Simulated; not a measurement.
## Effective band structure of Rb8Br5Cl3 (Br on 62 % of the Cl sites, one arrangement)

How much of the parent's band structure survives the second element in Rb8Br5Cl3 (Br on 62 % of the Cl sites, one arrangement)?

Calculated with an electronic-structure code; DFT, PBE, plane-wave PAW, default files, scalar-relativistic, in the first sound run; inputs show where later runs differ.

The structure was built from a prototype and need not be the compound's stable phase.

### Step 1. The structure

Symmetry: R-3m, No. 166, trigonal system. Conventional cell: a = 9.531 Å, b = 9.531 Å, c = 23.345 Å, α = 90.00°, β = 90.00°, γ = 120.00°. Rb has 2 Cl at 3.37 Å and 4 Br at 3.37 Å nearest. Rb has 3 Cl at 3.37 Å and 3 Br at 3.37 Å nearest. Nearest to Br lie 6 Rb at 3.37 Å. Br has 6 Rb at 3.37 Å nearest. Nearest to Cl lie 6 Rb at 3.37 Å. Nearest to Br lie 6 Rb at 3.37 Å. It derives from RbCl. How the cell was made: substitutional alloy; site: Cl; solute: Br; fraction 0.625; sites picked by the rule 'clustered', which a small cell need not show; lattice typed at the start. Farther neighbours and most contacts between anions are not listed.

### Step 2. Relaxing the atoms

Atoms near a foreign or missing neighbour move off the ideal sites, so they are relaxed first.

Input file input.yaml:

```yaml
crystal:
  lattice:
    - [0.0, -6.73925, -6.73925]
    - [6.73925, 6.73925, 0.0]
    - [6.73925, 0.0, 6.73925]
  atoms:
    - { symbol: Rb, position: [0.5, 0.0, 0.0] }
    - { symbol: Rb, position: [0.5, 0.5, 0.0] }
    - { symbol: Rb, position: [0.5, 0.0, 0.5] }
    - { symbol: Rb, position: [0.5, 0.5, 0.5] }
    - { symbol: Rb, position: [0.0, 0.0, 0.0] }
    - { symbol: Rb, position: [0.0, 0.5, 0.0] }
    - { symbol: Rb, position: [0.0, 0.0, 0.5] }
    - { symbol: Rb, position: [0.0, 0.5, 0.5] }
    - { symbol: Br, position: [0.25, 0.25, 0.25] }
    - { symbol: Br, position: [0.25, 0.75, 0.25] }
    - { symbol: Br, position: [0.25, 0.25, 0.75] }
    - { symbol: Cl, position: [0.25, 0.75, 0.75] }
    - { symbol: Br, position: [0.75, 0.25, 0.25] }
    - { symbol: Br, position: [0.75, 0.75, 0.25] }
    - { symbol: Cl, position: [0.75, 0.25, 0.75] }
    - { symbol: Cl, position: [0.75, 0.75, 0.75] }
kpoints:
  mp_grid: { grid: [4, 4, 4] }
scf:
  occupations: { method: fermi_dirac, width: 0.02 }
  n_extra_bands: 13
hamiltonian:
  xc: pbe
  pseudopotentials: { kind: paw }
output:
  forces: true
relax:
  f_tol: 0.04
  max_steps: 40
```

On the command line:

```
> dft run input.yaml --threads 4 --pin off --max-ram 12288MiB --backend cpu --events-out ev --progress --plain --runs-dir out
```

Numbers of over 12 decimals in the logs are rounded to 6 here.

The log of the run:

```text
scf.n_extra_bands = 13 over 64 filled bands (N_el = 128.0): the run solves 77 bands
Engine: dft, x86_64-unknown-linux-gnu
Pseudopotentials: kind: paw
Pseudopotential: Rb, paw, valence charge 9, recommended cutoff 420 eV (normal), Rb.paw
Pseudopotential: Br, paw, valence charge 7, recommended cutoff 420 eV (normal), Br.paw
Pseudopotential: Cl, paw, valence charge 7, recommended cutoff 420 eV (normal), Cl.paw
Functional definition: PBE
  parameter kappa = 0.804
  parameter beta = 0.066725
  exchange = pbe_x(kappa = kappa, mu = beta*pi^2/3)
  correlation = pbe_c(beta = beta)
Crystal: 16 atoms, lattice volume = 612.160 Å³
Basis set: ecut = 420 eV, 12039 PW (Γ), exchange–correlation on 128×128×128 points (8 copies of the dense FFT grid, shifted against one another)
Bands: 77, of which v1, the nominal top of the filled ones, is band 64 counted from 1 (63 counted from 0)
Symmetry: 12 space group operations
Space group: R-3m (ITA 166), of the structure as read, at distance tolerance 8.5e-5 Å
k-points: 13 of 64
Non-local potential: Rb, projectors of the file, l = 0: 3, l = 1: 2, l = 2: 2
Non-local potential: Br, projectors of the file, l = 0: 2, l = 1: 2, l = 2: 2
Non-local potential: Cl, projectors of the file, l = 0: 2, l = 1: 2, l = 2: 2
PAW form: soft (Blöchl's): semilocal exchange-correlation on the pseudo side does not see the compensation charge
PAW one-centre angular grid: Rb, 110 points (default); XC on 64 Gauss nodes
PAW one-centre angular grid: Br, 110 points (default); XC on 64 Gauss nodes
PAW one-centre angular grid: Cl, 110 points (default); XC on 64 Gauss nodes
Initial density: superposition of atomic densities (neutral atoms: chi_scale 0, normalization atom), corrected by the library's trained network
Initial wavefunctions: pseudopotential atomic-orbital guess
Functional: x = pbe(κ = 0.804, μ = 0.219515), c = pbe(β = 0.066725)
SCF iter   1: F=—  HF=-43322.376746 eV  |F-HF|=—  |Δ(HF+E_count)|=         —  Δρ=2.82e-4  dr2=1.28e-3  ethr=1.77e-3  ⟨swp⟩=11.3  Hψ=4870  notcnv=0  defer=10
preconditioner: auto → Resta (q_TF=auto, 2.102 Å⁻¹)  ε∞=2.7  [insulator: Δε(μ)=4.579 eV  Ē_g=12.280 eV  σ=0.020 eV  W_gap=1.00  n_scr=112 (ndim 8)  ℏωp=15.9 eV  f_vac=0.088  D(μ)=0.00/eV (n_scr^D=0)  ε∞_Penn≈2.7]
SCF iter   2: F=—  HF=-43322.377929 eV  |F-HF|=—  |Δ(HF+E_count)|=   1.18e-3  Δρ=1.40e-4  dr2=3.65e-4  ethr=1.00e-6  ⟨swp⟩=3.0  Hψ=2856  notcnv=0  defer=85
SCF iter   3: F=—  HF=-43322.378034 eV  |F-HF|=—  |Δ(HF+E_count)|=   1.05e-4  Δρ=8.88e-5  dr2=6.69e-5  ethr=2.85e-7  ⟨swp⟩=2.0  Hψ=1695  notcnv=0  defer=85
iter 4 did not close the SCF: its close was put off for the readings that it lacked (scf_convergence_deferred on its scf_iter line)
SCF iter   4: F=-43322.378032 eV  HF=-43322.378031 eV  |F-HF|=1.35e-6  |Δ(HF+E_count)|=   3.30e-6  Δρ=3.57e-5  dr2=1.25e-5  ethr=5.23e-8  ⟨swp⟩=2.0  Hψ=1520  notcnv=0  defer=85
iter 5 did not close the SCF: its close was put off for the readings that it lacked (scf_convergence_deferred on its scf_iter line)
SCF iter   5: F=-43322.378034 eV  HF=-43322.378034 eV  |F-HF|=7.90e-8  |Δ(HF+E_count)|=   3.60e-6  Δρ=7.57e-6  dr2=3.67e-7  ethr=9.77e-9  ⟨swp⟩=2.0  Hψ=1634  notcnv=0  defer=85
SCF iter   6: F=-43322.378034 eV  HF=-43322.378034 eV  |F-HF|=3.46e-8  |Δ(HF+E_count)|=   2.07e-7  Δρ=2.04e-6  dr2=2.74e-8  ethr=2.87e-10  ⟨swp⟩=1.0  Hψ=2682  notcnv=0
SCF 1 converged in 6 iterations: F = -43322.378034 eV  dr2 = 2.74e-8
  greatest PAW one-centre occupation: 0.973 electrons in one spin orbital (limit 2), on the Rb atom at site 7 (counted from 0), in its partial waves of l = 0
relax step   1: F+E_penalty+E_count = -43322.37803437 eV  Δ(F+E_penalty+E_count) = +0.000e0 eV  max|allowed force component| = 1.553e-1 eV/Å  Δτ_max = 0.0000 Å  (6 SCF iters, dr2 threshold 4.00e-5 eV, accepted)
Initial density: handed on by an earlier stage of this run
Initial wavefunctions: those handed on with the density
iter 1 solved again at ethr=6.20e-5 eV; its pass at ethr=3.10e-3 eV (dr2=7.94e-2 eV) is discarded
SCF iter   1: F=—  HF=-43322.481393 eV  |F-HF|=—  |Δ(HF+E_count)|=         —  Δρ=2.90e-3  dr2=8.90e-2  ethr=6.20e-5  ⟨swp⟩=2.1  Hψ=3232  notcnv=0  defer=96
preconditioner: auto → Resta (q_TF=auto, 2.102 Å⁻¹)  ε∞=2.7  [insulator: Δε(μ)=4.433 eV  Ē_g=12.286 eV  σ=0.020 eV  W_gap=1.00  n_scr=112 (ndim 8)  ℏωp=15.9 eV  f_vac=0.083  D(μ)=0.00/eV (n_scr^D=0)  ε∞_Penn≈2.7]
SCF iter   2: F=—  HF=-43322.455256 eV  |F-HF|=—  |Δ(HF+E_count)|=   2.61e-2  Δρ=1.19e-3  dr2=1.37e-2  ethr=6.20e-5  ⟨swp⟩=3.2  Hψ=1678  notcnv=0  defer=96
SCF iter   3: F=—  HF=-43322.452032 eV  |F-HF|=—  |Δ(HF+E_count)|=   3.22e-3  Δρ=2.71e-4  dr2=2.88e-4  ethr=1.07e-5  ⟨swp⟩=3.3  Hψ=1670  notcnv=0  defer=96
SCF iter   4: F=—  HF=-43322.452180 eV  |F-HF|=—  |Δ(HF+E_count)|=   1.48e-4  Δρ=3.09e-5  dr2=1.22e-5  ethr=2.25e-7  ⟨swp⟩=2.1  Hψ=1777  notcnv=0  defer=96
SCF iter   5: F=—  HF=-43322.452648 eV  |F-HF|=—  |Δ(HF+E_count)|=   4.68e-4  Δρ=1.31e-5  dr2=1.17e-6  ethr=9.50e-9  ⟨swp⟩=2.0  Hψ=1625  notcnv=0  defer=96
SCF iter   6: F=-43322.452648 eV  HF=-43322.452648 eV  |F-HF|=1.38e-8  |Δ(HF+E_count)|=   2.11e-7  Δρ=3.41e-6  dr2=9.54e-8  ethr=7.81e-11  ⟨swp⟩=3.5  Hψ=4294  notcnv=0
SCF 2 converged in 6 iterations: F = -43322.452648 eV  dr2 = 9.54e-8
relax step   2: F+E_penalty+E_count = -43322.45264802 eV  Δ(F+E_penalty+E_count) = -7.461e-2 eV  max|allowed force component| = 8.527e-3 eV/Å  Δτ_max = 0.0883 Å  (6 SCF iters, accepted)
SCF converged after 6 iterations
Free energy (F): -43322.452648 eV
Harris-Foulkes:  -43322.452648 eV  (|F-HF|=1.38e-8)
Internal energy: -43322.452648 eV  (E = F + TS)
E sigma→0 (E₀):  -43322.452648 eV
Fermi energy:    3.562844 eV
--- Per-component energies (eV) ---
  E_band       = -848.015030
  E_kinetic    = 2702.848017
  E_local      = -6425.944559  (includes V_loc(G=0)·N_el)
  E_nonlocal   = 1822.135517
  E_hartree    = 1694.695977
  E_xc         = -2698.886925
  E_vxc        = -1992.252400  (∫ρ·V_xc dr)
  E_paw        = -34154.879027  (= ΣΔE_a)
  E_vpaw       = -344.190903  (= ΣTr[D̂ρ^β])
  E_aug_tail   = 0.000261  (compensation charges beyond the density's cutoff)
  E_ewald      = -6262.421910
  E_smearing   = -0.000000  (= −TS)
  E_closure    = -0.000000  (closes the sum)
  Σ components = -43322.452648   (vs F -43322.452648, Δ=0.00e0)
--- Forces (eV/Å), atoms counted from 1 ---
  atom   1  Rb    -0.00852716     0.00010625    -0.00852716
  atom   2  Rb    -0.00010625     0.00852716    -0.00852716
  atom   3  Rb     0.00563148    -0.00563148     0.00563148
  atom   4  Rb     0.00852716    -0.00852716     0.00010625
  atom   5  Rb    -0.00852716     0.00852716    -0.00010625
  atom   6  Rb    -0.00563148     0.00563148    -0.00563148
  atom   7  Rb     0.00010625    -0.00852716     0.00852716
  atom   8  Rb     0.00852716    -0.00010625     0.00852716
  atom   9  Br     0.00000000    -0.00000000     0.00000000
  atom  10  Br     0.00000000    -0.00000000     0.00000000
  atom  11  Br     0.00000000     0.00000000    -0.00000000
  atom  12  Cl     0.00000000     0.00000000     0.00000000
  atom  13  Br     0.00000000     0.00000000    -0.00000000
  atom  14  Br     0.00000000     0.00000000     0.00000000
  atom  15  Cl     0.00000000    -0.00000000     0.00000000
  atom  16  Cl     0.00000000     0.00000000    -0.00000000
  max |Σ_I F_I| component: 3.47e-18 eV/Å
--- Relaxed structure (2 steps of the walk, 2 accepted, 0 SCFs on fresh bases) ---
  F+E_penalty+E_count = -43322.45264802 eV   max|allowed force component| = 8.527e-3 eV/Å
  atoms:
    - { symbol: Rb, position: [0.500000, -2.3213318434134322e-8, -0.00756014] }
    - { symbol: Rb, position: [0.500000, 0.507560, -0.00756014] }
    - { symbol: Rb, position: [0.503780, -0.00378032, 0.511341] }
    - { symbol: Rb, position: [0.507560, 0.500000, 0.507560] }
    - { symbol: Rb, position: [-0.00756019, -2.321331839873261e-8, -0.00756014] }
    - { symbol: Rb, position: [-0.00378032, 0.503780, -0.011341] }
    - { symbol: Rb, position: [-2.321331837862317e-8, -0.00756019, 0.507560] }
    - { symbol: Rb, position: [-2.321331837862317e-8, 0.500000, 0.507560] }
    - { symbol: Br, position: [0.250000, 0.250000, 0.250000] }
    - { symbol: Br, position: [0.250000, 0.75, 0.250000] }
    - { symbol: Br, position: [0.250000, 0.250000, 0.75] }
    - { symbol: Cl, position: [0.25, 0.75, 0.75] }
    - { symbol: Br, position: [0.75, 0.250000, 0.25] }
    - { symbol: Br, position: [0.75, 0.75, 0.250000] }
    - { symbol: Cl, position: [0.75, 0.250000, 0.75] }
    - { symbol: Cl, position: [0.75, 0.75, 0.75] }
```

Run time: 14 s. Hardware: 4 threads of Intel Xeon Platinum 8488C (Sapphire Rapids), shared host; peak memory 1.7 GiB; 52 s of CPU time.

Step by step:

```tsv
step	energy less that of the first step (eV)	largest force component (eV/Å)
1	0.0000	0.1553
2	-0.0746	0.0085
```

The run keeps the 12 symmetry operations that it works with, so distortions that break them were not tested.

The atoms that moved most (Å):

```tsv
atom	dx	dy	dz	length
Rb3	0.051	-0.051	0.051	0.088
Rb6	-0.051	0.051	-0.051	0.088
Rb5	-0.051	0.051	0.000	0.072
Rb1	-0.051	0.000	-0.051	0.072
Rb7	0.000	-0.051	0.051	0.072
Rb2	0.000	0.051	-0.051	0.072
Rb4	0.051	-0.051	0.000	0.072
Rb8	0.051	0.000	0.051	0.072
```

This step gave:

```
free energy         : -43322.4526 eV
Fermi energy        : 3.563 eV
gap by band count   : 4.496 eV
symmetry operations : 12
```

The relaxation ends 4.7 meV an atom lower, with a largest force component of 0.0085 eV/Å.

(Part 1 of 3 ends here.)

[Logs are printed without paths, hosts, clocks, repeated set-up lines and the standing remarks that a program may print on its own settings, such as how far it seeks lower states.]

[Hosts, paths, dates, database ids (printed as entryN), source tags and the programs' standing remarks are cut or masked in the printed files.]

[Maps of the electrostatic potential energy from the program leave out the sawtooth potential of an applied field or a dipole correction, so their vacuum need not be flat; work functions include it.]
